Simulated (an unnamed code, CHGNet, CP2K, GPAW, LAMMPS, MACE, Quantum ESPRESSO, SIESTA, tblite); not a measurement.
# SIESTA on glassy 25SiO2-50B2O3-12CaO-12Na2O (mol %) (62 atoms): settings against a plane-wave reference, part 2 of 2

Wanted: SIESTA inputs and outputs for glassy 25SiO2-50B2O3-12CaO-12Na2O (mol %) (62 atoms), checked against a plane-wave reference.

Program: SIESTA 5.4.2; the method stands at each step. Banners, paths, timers and routine set-up lines are dropped from the logs unmarked, and long logs keep their key lines alone; longer cuts are marked. The potentials were converted by us to PSML.

So far. Step 2 (PBE, DZP, shift 0.01 Ry, mesh 500 Ry): Forces lie 16 % from the reference's. Step 3 (PBE, SZP, shift 0.01 Ry, mesh 500 Ry): Against the first run (16 %), the force difference from the reference is 44 %, with 552 basis functions against 782: the smaller basis costs accuracy.

## (4) PBE, TZP, shift 0.01 Ry, mesh 500 Ry

Method: Kohn-Sham DFT, PBE, PseudoDojo 0.4.1 norm-conserving pseudopotentials (converted to PSML), numerical atomic orbitals (TZP), diagonalisation.

input.fdf reads:

```
SystemLabel cell
NumberOfAtoms 62
NumberOfSpecies 5
%block ChemicalSpeciesLabel
  1 14 Si
  2 5 B
  3 20 Ca
  4 11 Na
  5 8 O
%endblock ChemicalSpeciesLabel
LatticeConstant 1.0 Ang
%block LatticeVectors
  8.94046 0.00000 0.00000
  0.00000 8.94046 0.00000
  0.00000 0.00000 8.94046
%endblock LatticeVectors
PAO.BasisSize TZP
PAO.EnergyShift 0.01 Ry
XC.Functional GGA
XC.Authors PBE
MeshCutoff 500 Ry
%block kgrid_Monkhorst_Pack
  1 0 0 0.0
  0 1 0 0.0
  0 0 1 0.0
%endblock kgrid_Monkhorst_Pack
SolutionMethod diagon
OccupationFunction FD
ElectronicTemperature 580 K
SCF.Mixer.Method Pulay
SCF.Mixer.Weight 0.15
SCF.Mixer.History 8
SCF.Mix Hamiltonian
MaxSCFIterations 300
SCF.DM.Tolerance 1e-04
SCF.H.Tolerance 1.0e-3 eV
WriteForces T
Write.HirshfeldPop T
Write.VoronoiPop T
Write.DM F
Write.H F
XML.Write F
AtomicCoordinatesFormat Fractional
%block AtomicCoordinatesAndAtomicSpecies
[... 62 atom lines left out: the same atoms as in the first run ...]
%endblock AtomicCoordinatesAndAtomicSpecies
```

Launch:

```
> OMP_NUM_THREADS=1 mpirun -np 2 siesta < input.fdf > output.txt
```

The program printed:

```text
Version         : 5.4.2
reinit: System Name:
reinit: System Label: cell
initatom: Reading input for the pseudopotentials and atomic orbitals ----------
Species number:   1 Atomic number:   14 Label: Si
Species number:   2 Atomic number:    5 Label: B
Species number:   3 Atomic number:   20 Label: Ca
Species number:   4 Atomic number:   11 Label: Na
[... lines left out ...]
SCF Convergence by DM+H criterion
[... lines left out ...]
SCF cycle converged after 12 iterations
[... lines left out ...]
   Max    4.087153
[... lines left out ...]
   Max    4.087153    constrained
Stress tensor Voigt[x,y,z,yz,xz,xy] (kbar):        1.20       -4.34       -7.01      -10.34       -3.12       23.83
[... lines left out ...]
siesta: FreeEng =    -25073.709508
[... lines left out ...]
siesta:         Fermi =      -4.416809
[... lines left out ...]
siesta:           3.38416162         31.85997319  kBar
[... lines left out ...]
     7     0.179442    2.820558  B
[...]
21     0.489054    9.510946  Ca
    22     0.455144    9.544856  Ca
    23     0.346862    8.653138  Na
    24     0.327407    8.672593  Na
    25     0.240471    8.759529  Na
[...]
27    -0.194764    6.194764  O
    28    -0.198587    6.198587  O
    29    -0.182907    6.182907  O
[...]
--------------------
 Total     0.000004
Voronoi Atomic Populations:
Atom #   charge [q] valence [e]  Species
[...]
3     0.511176    3.488824  Si
     4     0.484585    3.515415  Si
[...]
19     0.286293    2.713707  B
    20     0.230942    2.769058  B
    21     0.384872    9.615128  Ca
    22     0.372948    9.627052  Ca
[...]
25     0.246163    8.753837  Na
    26     0.270855    8.729145  Na
[...]
61    -0.178727    6.178727  O
    62    -0.219264    6.219264  O
--------------------
 Total     0.000005
```

Compared with the plane-wave run:

```yaml
r_m_s_force_component: 1.084 eV/Å
r_m_s_difference_of_force_components: 136 meV/Å
longest_difference_of_force_vectors: 672.8 meV/Å
force_difference_over_r_m_s_force: 13.09 %
slope_of_forces_against_the_reference_s: 1.035
correlation_of_force_components: 0.9927
spacing_of_highest_filled_and_lowest_empty_level: 3.663 eV
gap_difference: -0.1062 eV
pressure: 0.3384 GPa
pressure_difference: 1.002 GPa
```

Against the first run (16 %), the force difference from the reference is 13 %, with 1012 basis functions against 782: the larger basis brings the forces nearer.

The difference per atom is largest on Ca (0.57 eV/Å on average, against 0.19 on Si).

## (5) All runs compared

Differences are against the plane-wave reference, forces as r.m.s. over components; share is that over the reference's r.m.s. force, slope the least-squares factor from reference forces to these. Total energies of different programs have different zeros and aren't compared.

```csv
run,"Δ force, r.m.s. (meV/Å)",share (%),slope,Δ pressure (GPa),Δ gap (eV)
reference,-,-,-,-,-
"SIESTA PBE, DZP, shift 0.01 Ry, mesh 500 Ry",166,15.9,1.034,1.54,-0.0999
"SIESTA PBE, SZP, shift 0.01 Ry, mesh 500 Ry (coarse)",460,44.2,1.073,8.33,0.007
"SIESTA PBE, TZP, shift 0.01 Ry, mesh 500 Ry",136,13.1,1.035,1.00,-0.106
```

Rows marked coarse were listed beforehand as settings not expected to be converged; some can still land near the reference.

Mean charges by element (e), by run and scheme:

```
                                        run     scheme     Si      B     Ca     Na      O
                                  reference     Löwdin  +1.73  +0.58  +1.83  +0.85  -0.56
SIESTA PBE, DZP, shift 0.01 Ry, mesh 500 Ry  Hirshfeld  +0.42  +0.20  +0.46  +0.29  -0.19
SIESTA PBE, TZP, shift 0.01 Ry, mesh 500 Ry  Hirshfeld  +0.43  +0.21  +0.47  +0.30  -0.20
```

The reference's Löwdin charges lack the electrons that the projection spills, 0.051 e an atom on average.

## (6) Outcome

```json
{"nearest in forces": "SIESTA PBE, TZP, shift 0.01 Ry, mesh 500 Ry, 13 %"}
```

What this shows: The PBE runs in local orbitals, coarse settings apart, differ by 13 % (SIESTA PBE, TZP, shift 0.01 Ry, mesh 500 Ry) to 16 % (SIESTA PBE, DZP, shift 0.01 Ry, mesh 500 Ry); basis, grid and potentials can all enter. Runs with settings chosen to be coarse differ by 44 % (SIESTA PBE, SZP, shift 0.01 Ry, mesh 500 Ry), their programs' other errors included. At the same functional, gaps differ from the reference's 3.77 eV by between -0.11 and +0.01 eV. In pressure, SIESTA PBE, SZP, shift 0.01 Ry, mesh 500 Ry misses by +8.3 GPa, at the same functional. Charges hang on scheme and program or settings: among these rows the mean for Ca runs from +0.46 to +1.83 e. The quench rate of 20 K/ps is many orders above laboratory rates, so the cell is likely richer in defects and strain than a real sample. The network of bonds at the start is that of the classical potential that made the cell, and needn't be the one that DFT or experiment would give. The electronic-structure runs sample only Γ, in a cell whose shortest periodic width is 9 Å.

[Also dropped from logs without a mark: logging warnings of Python, and SIESTA's first energy breakdown and zero terms.]

[Logs are printed without paths, hosts, clocks, repeated set-up lines and the standing remarks that a program may print on its own settings, such as how far it seeks lower states.]

[Hosts, paths, dates, database ids (printed as entryN), source tags and the programs' standing remarks are cut or masked in the printed files.]

[This study's Quantum ESPRESSO runs used version 7.5.]
